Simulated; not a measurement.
# Ge7H2 (hydrogen-terminated (110) film, 7 layers): the gap up the ladder of methods

Aim: the gap of Ge7H2 (hydrogen-terminated (110) film, 7 layers) at several levels of theory on one structure, with the time that each takes.

Calculated with an electronic-structure code; density functionals, hybrids and G0W0, plane waves, PAW.

**1. Set-up**

The cell holds 18 atoms: 14 Ge and 4 H. Its edges and angles: a = 4.001 Å, b = 5.658 Å, c = 52.200 Å, α = 90.0°, β = 90.0°, γ = 90.0°. It derives from Ge. Vacuum lies along c.

The structure was relaxed with PBEsol (ions only). The runs that relaxed it are not among those shown. The Coulomb interaction is cut off across the vacuum.

The logs state that the PAW files were generated under PBE.

**2. PBEsol on the 6×4×1 mesh**

Levels along a band path and on the mesh show where this functional puts the band edges.

This step: DFT, PBEsol, plane waves, PAW; PAW set soft_1.

Contents of input.yaml:

```yaml
crystal:
  lattice:
    - [4.000810168, 0.0, 0.0]
    - [0.0, 5.658, 0.0]
    - [0.0, 0.0, 52.2]
  atoms:
    - { symbol: Ge, position: [0.0, 0.002935227, 0.3854004687] }
    - { symbol: Ge, position: [0.0, 0.7500073154, 0.423252716] }
    - { symbol: Ge, position: [0.5, 0.4999926846, 0.423252716] }
    - { symbol: Ge, position: [0.5, 0.247064773, 0.3854004687] }
    - { symbol: Ge, position: [0.0, -0.0002189843, 0.4615857768] }
    - { symbol: Ge, position: [0.0, 0.7502259622, 0.5] }
    - { symbol: Ge, position: [0.5, 0.4997740378, 0.5] }
    - { symbol: Ge, position: [0.5, 0.2502189843, 0.4615857768] }
    - { symbol: Ge, position: [0.0, -0.0002189843, 0.5384142232] }
    - { symbol: Ge, position: [0.0, 0.7500073154, 0.576747284] }
    - { symbol: Ge, position: [0.5, 0.4999926846, 0.576747284] }
    - { symbol: Ge, position: [0.5, 0.2502189843, 0.5384142232] }
    - { symbol: Ge, position: [0.0, 0.002935227, 0.6145995313] }
    - { symbol: Ge, position: [0.5, 0.247064773, 0.6145995313] }
    - { symbol: H, position: [0.0, 0.8436491525, 0.3611881682] }
    - { symbol: H, position: [0.5, 0.4063508475, 0.3611881682] }
    - { symbol: H, position: [0.0, 0.8436491525, 0.6388118318] }
    - { symbol: H, position: [0.5, 0.4063508475, 0.6388118318] }
  periodic: [true, true, false]
kpoints:
  mp_grid: { grid: [6, 4, 1] }
  band_path:
    path: [[0, 0, 0], [0.5, 0, 0], [0.5, 0.5, 0], [0, 0.5, 0], [0, 0, 0]]
    npoints: 10
hamiltonian:
  xc: pbesol
  pseudopotentials: { kind: paw, paw: { folder: soft_1 }, xc_functional: pbe }
scf:
  occupations: { method: fermi_dirac, width: 0.02 }
  n_extra_bands: 10
output:
  eigenvalues: true
  write_density: true
  write_potential: true
  elf: true
  volumetric_format: npy
```

The run is started by

```console
> dft run input.yaml --threads 3 --pin off --max-ram 92160MiB --backend cuda --events-out ev --progress --plain --runs-dir out --devices 1 --max-vram 13GiB
```

Numbers of over 12 decimals in the logs are rounded to 6 here.

Output:

```text
scf.n_extra_bands = 10 over 100 filled bands (N_el = 200.0): the run solves 110 bands
GPUs: using 1 of 1 available (devices: 1).
Engine: dft, x86_64-unknown-linux-gnu
Pseudopotentials: kind: paw
Pseudopotential: Ge, paw, valence charge 14, recommended cutoff 420 eV (normal), soft_1/Ge.paw
Pseudopotential: H, paw, valence charge 1, recommended cutoff 420 eV (normal), soft_1/H.paw
Functional definition: PBEsol
  exchange = pbesol_x
  correlation = pbesol_c
device memory: the entry about to start is reckoned to put 8.8 GiB on a device that reports 57.4 GiB free (of which the cap on the GPU budget leaves the run 13.0 GiB)
GPU FFT provider: cuFFT
GPU libraries: cuBLAS 13.8.2, cuFFT 12.4.0, cuSOLVER 12.3.4
Crystal: 18 atoms, lattice volume = 1181.630 Å³
Basis set: ecut = 420 eV, 23197 PW (Γ)
Bands: 110, of which v1, the nominal top of the filled ones, is band 100 counted from 1 (99 counted from 0)
Symmetry: 8 space group operations
Space group: Pmma (ITA 51), of the structure as read, at distance tolerance 1.1e-4 Å
k-points: 12 of 24
Non-local potential: Ge, projectors of the file, l = 0: 2, l = 1: 2, l = 2: 3, l = 3: 1
Non-local potential: H, projectors of the file, l = 0: 2, l = 1: 1
PAW form: soft (Blöchl's): semilocal exchange-correlation on the pseudo side does not see the compensation charge
PAW frozen core: Ge, regenerated for the run's functional, and the local potential with it (the file was generated under x = pbe(κ = 0.804, μ = 0.219515), c = pbe(β = 0.066725))
PAW one-centre angular grid: Ge, 590 points (default); XC on 64 Gauss nodes
PAW one-centre angular grid: H, 110 points (default); XC on 64 Gauss nodes
Initial density: superposition of atomic densities (neutral atoms: chi_scale 0, normalization atom)
Initial wavefunctions: pseudopotential atomic-orbital guess
GPU buffer pool allocated for 388800 grid points (all kernels)
GPU transforms: local potential and band sums: pruned to the plane-wave sphere, on 27×40×360
Functional: x = pbesol(κ = 0.804, μ = 0.123457), c = pbesol(β = 0.046)
iter 1 solved again at ethr=2.80e-3 eV; its pass at ethr=3.10e-3 eV (dr2=5.61e0 eV) is discarded
SCF iter   1: F=—  HF=-59611.780103 eV  |F-HF|=—  |Δ(HF+E_count)|=         —  Δρ=2.39e-2  dr2=5.57e0  ethr=2.80e-3  ⟨swp⟩=1.0  Hψ=7564  notcnv=0
preconditioner: auto → Resta (q_TF=auto, 2.029 Å⁻¹)  ε∞=1.5  [insulator: Δε(μ)=0.575 eV  Ē_g=20.984 eV  σ=0.020 eV  W_gap=1.00  n_scr=176 (ndim 8)  ℏωp=15.3 eV  f_vac=0.680  D(μ)=0.00/eV (n_scr^D=0)  ε∞_Penn≈1.5  vacuum switching on, ρ_ref=3.2e-2 e/Å³]
SCF iter   2: F=—  HF=-59610.704838 eV  |F-HF|=—  |Δ(HF+E_count)|=    1.08e0  Δρ=1.12e-2  dr2=1.26e0  ethr=2.78e-3  ⟨swp⟩=2.8  Hψ=1690  notcnv=0
SCF iter   3: F=—  HF=-59610.680543 eV  |F-HF|=—  |Δ(HF+E_count)|=   2.43e-2  Δρ=3.14e-3  dr2=2.03e0  ethr=6.28e-4  ⟨swp⟩=3.8  Hψ=2181  notcnv=0  defer=41
SCF iter   4: F=—  HF=-59610.454595 eV  |F-HF|=—  |Δ(HF+E_count)|=   2.26e-1  Δρ=1.32e-3  dr2=5.12e-2  ethr=6.28e-4  ⟨swp⟩=3.9  Hψ=1990  notcnv=0  defer=39
SCF iter   5: F=—  HF=-59610.449133 eV  |F-HF|=—  |Δ(HF+E_count)|=   5.46e-3  Δρ=6.69e-4  dr2=3.80e-3  ethr=2.56e-5  ⟨swp⟩=3.5  Hψ=2093  notcnv=0  defer=42
SCF iter   6: F=—  HF=-59610.449868 eV  |F-HF|=—  |Δ(HF+E_count)|=   7.35e-4  Δρ=2.08e-4  dr2=3.57e-4  ethr=1.90e-6  ⟨swp⟩=3.0  Hψ=1734  notcnv=0  defer=42
SCF iter   7: F=—  HF=-59610.449837 eV  |F-HF|=—  |Δ(HF+E_count)|=   3.14e-5  Δρ=4.83e-5  dr2=2.07e-5  ethr=1.78e-7  ⟨swp⟩=2.9  Hψ=1785  notcnv=0  defer=42
SCF iter   8: F=—  HF=-59610.450248 eV  |F-HF|=—  |Δ(HF+E_count)|=   4.12e-4  Δρ=1.35e-5  dr2=1.83e-6  ethr=1.04e-8  ⟨swp⟩=3.2  Hψ=2714  notcnv=0  defer=42
SCF iter   9: F=—  HF=-59610.450250 eV  |F-HF|=—  |Δ(HF+E_count)|=   2.08e-6  Δρ=4.40e-6  dr2=4.11e-7  ethr=9.17e-10  ⟨swp⟩=2.8  Hψ=2520  notcnv=0  defer=42
SCF iter  10: F=-59610.450250 eV  HF=-59610.450250 eV  |F-HF|=4.32e-8  |Δ(HF+E_count)|=   1.23e-7  Δρ=1.14e-6  dr2=4.65e-8  ethr=5.00e-11  ⟨swp⟩=14.2  Hψ=5176  notcnv=0
SCF 1 converged in 10 iterations: F = -59610.450250 eV  dr2 = 4.65e-8
[...]
device memory: the entry about to start is reckoned to put 7.4 GiB on a device that reports 66.6 GiB free (of which the cap on the GPU budget leaves the run 12.9 GiB)
NSCF: frozen V_eff on 41 k-points
WARN: The output density's exchange-correlation potential varies sharply where the density is thin. Do not read a vacuum level from v_tot or v_xc, or from such a field of the output density. On a cell that repeats whose density bears no net charge and no dipole along the vacuum's axis use v_es (v_loc + v_h of the components); under efield.dipole_correction with no amplitude use v_es + v_field, which holds any externa [...]
SCF converged after 10 iterations
Free energy (F): -59610.450250 eV
Harris-Foulkes:  -59610.450250 eV  (|F-HF|=4.32e-8)
Internal energy: -59610.450250 eV  (E = F + TS)
E sigma→0 (E₀):  -59610.450250 eV
Entropy (-TS):   -0.000000 eV (-0.000 meV/atom)
Fermi energy:    -3.958331 eV
--- Per-component energies (eV) ---
  E_band       = -4618.020725
  E_kinetic    = 1350.815492
  E_local      = -1361738.310878  (includes V_loc(G=0)·N_el)
  E_nonlocal   = 3079.413897
  E_hartree    = 678870.929428
  E_xc         = -1027.264666
  E_vxc        = -953.940172  (∫ρ·V_xc dr)
  E_paw        = -27622.159538  (= ΣΔE_a)
  E_vpaw       = -4097.786984  (= ΣTr[D̂ρ^β])
  E_aug_tail   = -0.003320  (compensation charges beyond the density's cutoff)
  E_ewald      = 647463.278206
  E_core_change = 12.851129  (= ΣΔE_core)
  E_smearing   = -0.000000  (= −TS)
  E_closure    = -0.000000  (closes the sum)
  Σ components = -59610.450250   (vs F -59610.450250, Δ=0.00e0)
--- Band table (eV; the first three rows and the last of 12) ---
  k-point 0: bands = [... 96 lower, -5.0072, -4.6399, -4.5011, -4.1997, -3.3415, -3.3343, -3.0374, -2.8143, ... 6 higher]
  k-point 1: bands = [... 96 lower, -5.1955, -5.0057, -5.0004, -4.9755, -3.3171, -3.2834, -3.1956, -2.8285, ... 6 higher]
  k-point 2: bands = [... 96 lower, -5.6814, -5.6200, -5.6174, -5.5416, -3.7169, -3.5338, -3.0381, -2.7974, ... 6 higher]
  k-point 11: bands = [... 96 lower, -6.1227, -6.1227, -5.7638, -5.7638, -3.2942, -3.2942, -2.0101, -2.0101, ... 6 higher]
```

The job ended after 15 s (1 × NVIDIA H100 80GB HBM3 (shared by 6 runs) with 3 threads of AMD EPYC 7R13 (Zen 3), shared host; peak memory 1.6 GiB).

This step gave:

```yaml
filled_bands: 100
gap: 0.4828 eV
valence_top_at: Γ
conduction_bottom_at: Y
least_direct_gap: 0.8583 eV
cell_height: 52.2 Å
thickness_between_outer_atoms: 14.49 Å
ionisation_potential_top_face: 4.200 eV
electron_affinity_top_face: 3.717 eV
```

Over mesh and path the gap is 0.483 eV, from k = Γ to k = (0.000, 0.500, 0.000). The least direct gap found is 0.858 eV, at k = Γ. The program's warnings for this run: xc potential rough in thin density.

**3. PBEsol+SOC on the 6×4×1 mesh**

This run has two-component orbitals with spin-orbit coupling.

This step: DFT, PBEsol with spin-orbit coupling, plane waves, PAW; PAW set soft_1.

input.yaml, as its differences from that of step 2:

```diff
@@ -28,15 +28,14 @@
   band_path:
-    path: [[0, 0, 0], [0.5, 0, 0], [0.5, 0.5, 0], [0, 0.5, 0], [0, 0, 0]]
-    npoints: 10
+    path: [[0.0, 0.0, 0.0], [0.5, 0.0, 0.0], [0.5, 0.5, 0.0], [0.0, 0.5, 0.0]]
+    npoints: 1
 hamiltonian:
   xc: pbesol
-  pseudopotentials: { kind: paw, paw: { folder: soft_1 }, xc_functional: pbe }
+  pseudopotentials: { kind: paw_fr, paw: { folder: soft_1 }, xc_functional: pbe }
 scf:
   occupations: { method: fermi_dirac, width: 0.02 }
-  n_extra_bands: 10
+  n_extra_bands: 20
+magnetization:
+  noncollinear: true
+  spin_orbit: true
 output:
   eigenvalues: true
-  write_density: true
-  write_potential: true
-  elf: true
-  volumetric_format: npy
```

Output:

```text
[...]
GPUs: using 1 of 1 available (devices: 1).
[...]
non-collinear run that drives no moment, with spin-orbit: no starting moment large enough to seed its density (crystal.atoms[].spin), no starting occupations that ask for one, no magnetisation constraint and no magnetic field, so the semilocal B_xc is pinned to zero
GPU FFT provider: cuFFT
GPU libraries: cuBLAS 13.8.2, cuFFT 12.4.0, cuSOLVER 12.3.4
Crystal: 18 atoms, lattice volume = 1181.630 Å³
Basis set: ecut = 420 eV, 23197 PW (Γ)
Bands: 220, of which v1, the nominal top of the filled ones, is band 200 counted from 1 (199 counted from 0)
Symmetry: 8 space group operations + 8 with time reversal
[...]
k-points: 12 of 24
Projection manifold: j_resolved (fully-relativistic pseudo-atomic orbitals)
[...]
GPU buffer pool allocated for 388800 grid points (all kernels)
[...]
site 14: m = (+0.0000, +0.0000, +0.0000) μB, |m| = 0.0000 μB  (R = 0.64 Å)
  site 15: m = (+0.0000, +0.0000, +0.0000) μB, |m| = 0.0000 μB  (R = 0.64 Å)
  site 16: m = (+0.0000, +0.0000, +0.0000) μB, |m| = 0.0000 μB  (R = 0.64 Å)
  site 17: m = (+0.0000, +0.0000, +0.0000) μB, |m| = 0.0000 μB  (R = 0.64 Å)
Free energy (F): -59611.768209 eV
[...]
Internal energy: -59611.768208 eV  (E = F + TS)
E sigma→0 (E₀):  -59611.768208 eV
Entropy (-TS):   -0.000000 eV (-0.000 meV/atom)
Fermi energy:    -3.946635 eV
[...]
--- Band table (eV; the first three rows and the last of 12) ---
  k-point 0: bands = [... 196 lower, -4.4978, -4.4978, -4.1784, -4.1784, -3.3383, -3.3383, -3.3317, -3.3317, ... 16 higher]
  k-point 1: bands = [... 196 lower, -4.9729, -4.9729, -4.9165, -4.9165, -3.3159, -3.3159, -3.2816, -3.2816, ... 16 higher]
  k-point 2: bands = [... 196 lower, -5.5775, -5.5775, -5.4908, -5.4908, -3.7149, -3.7149, -3.5319, -3.5319, ... 16 higher]
  k-point 11: bands = [... 196 lower, -5.7480, -5.7480, -5.7480, -5.7480, -3.2926, -3.2926, -3.2926, -3.2926, ... 16 higher]
[key lines of the parts left out:]
SCF converged after 10 iterations
Magnetization: |M| = 0.0000 μB,  M = (+0.0000, +0.0000, +0.0000) μB
```

Run time: 22 s. Hardware: 1 × NVIDIA H100 80GB HBM3 (shared by 6 runs) with 3 threads; peak memory 1.8 GiB; 32 s of CPU time.

Numbers from this step:

- gap: 0.4635 eV
- valence top at: Γ
- conduction bottom at: Y
- least direct gap: 0.8401 eV
- cell height: 52.2 Å
- thickness between outer atoms: 14.49 Å
- ionisation potential (top face): 4.178 eV
- electron affinity (top face): 3.715 eV

Over mesh and listed points the gap is 0.464 eV, from k = Γ to k = (0.000, 0.500, 0.000). The least direct gap found is 0.840 eV, at k = Γ. PBEsol+SOC against PBEsol: 0.464 − 0.483 = −0.019 eV, with the same mesh, set of files (read in its fully relativistic form for the spin-orbit run) and cutoff, and both edges at the same k points. The spin-orbit run sees mesh and listed points alone, so its gap is an upper bound: the coupling can move an edge off these points, and the change over the zone, its sign included where it is small, is not known.

**4. HSE06 on the 6×4×1 mesh**

HSE06 mixes in a quarter of exact exchange at short range.

This step: DFT, HSE06, plane waves, PAW; PAW set soft_1.

input.yaml, as its differences from that of step 3:

```diff
@@ -31,11 +31,12 @@
 hamiltonian:
-  xc: pbesol
-  pseudopotentials: { kind: paw_fr, paw: { folder: soft_1 }, xc_functional: pbe }
+  xc: hse06
+  pseudopotentials: { kind: paw, paw: { folder: soft_1 } }
 scf:
-  occupations: { method: fermi_dirac, width: 0.02 }
-  n_extra_bands: 20
-magnetization:
-  noncollinear: true
-  spin_orbit: true
+  occupations: { method: fixed }
+  n_extra_bands: 10
 output:
   eigenvalues: true
+  write_density: true
+  write_potential: true
+  elf: true
+  volumetric_format: npy
```

Output:

```text
[...]
GPUs: using 1 of 1 available (devices: 1).
[...]
davidson cushion auto → on  (no smearing: the cushion is to keep the highest requested band from converging to the state above it; pin scf.eigensolver.cushion to override)
[...]
GPU FFT provider: cuFFT
GPU libraries: cuBLAS 13.8.2, cuFFT 12.4.0, cuSOLVER 12.3.4
Crystal: 18 atoms, lattice volume = 1181.630 Å³
Basis set: ecut = 420 eV, 23197 PW (Γ)
[...]
k-point 0: bands = [... 96 lower, -5.4000, -4.9870, -4.8652, -4.5424, -3.0630, -2.8653, -2.7382, -2.5126, ... 6 higher]
  k-point 1: bands = [... 96 lower, -5.6163, -5.4011, -5.3874, -5.3565, -3.0083, -2.9307, -2.8310, -2.5172, ... 6 higher]
  k-point 2: bands = [... 96 lower, -6.1454, -6.0777, -6.0724, -5.9974, -3.3552, -3.2112, -2.6734, -2.5059, ... 6 higher]
  k-point 11: bands = [... 96 lower, -6.6194, -6.6194, -6.2269, -6.2269, -2.9361, -2.9361, -1.5869, -1.5869, ... 6 higher]
  the weakly bound empty levels are not read free of the cell's end (exact_exchange)
[key lines of the parts left out:]
Free energy (F): -60204.839969 eV
Fermi energy:    -4.542373 eV
```

Wall time 4.5 min (1 × NVIDIA H100 80GB HBM3 (shared by 6 runs) with 3 threads); peak memory 3.9 GiB; 6.9 min of CPU time.

Numbers from this step:

```
gap                             : 1.187 eV
valence top at                  : Γ
conduction bottom at            : Y
least direct gap                : 1.479 eV
ionisation potential (top face) : 4.542 eV
electron affinity (top face)    : 3.355 eV
exact-exchange fraction         : 0.25
```

Over mesh and listed points the gap is 1.187 eV, from k = Γ to k = (0.000, 0.500, 0.000). The least direct gap found is 1.479 eV, at k = Γ. HSE06 against PBEsol: 1.187 − 0.483 = +0.704 eV, with the same mesh, files and cutoff, and both edges at the same k points. The program's warnings for this run: metallic iterate; xc potential rough in thin density.

[end of part 1 of 2]

[Paths, hosts, dates, memory and timing lines, banners, echoed tables and standing remarks are left out of the program output.]

[Logs are printed without paths, hosts, clocks, repeated set-up lines and the standing remarks that a program may print on its own settings, such as how far it seeks lower states.]

[Runs of the session that timed out or met a known fault of the program may be left out.]

[Cells called generated may have been cut or substituted from an entry of the Crystallography Open Database or the Materials Project.]

[Hosts, paths, dates, database ids (printed as entryN), source tags and the programs' standing remarks are cut or masked in the printed files.]
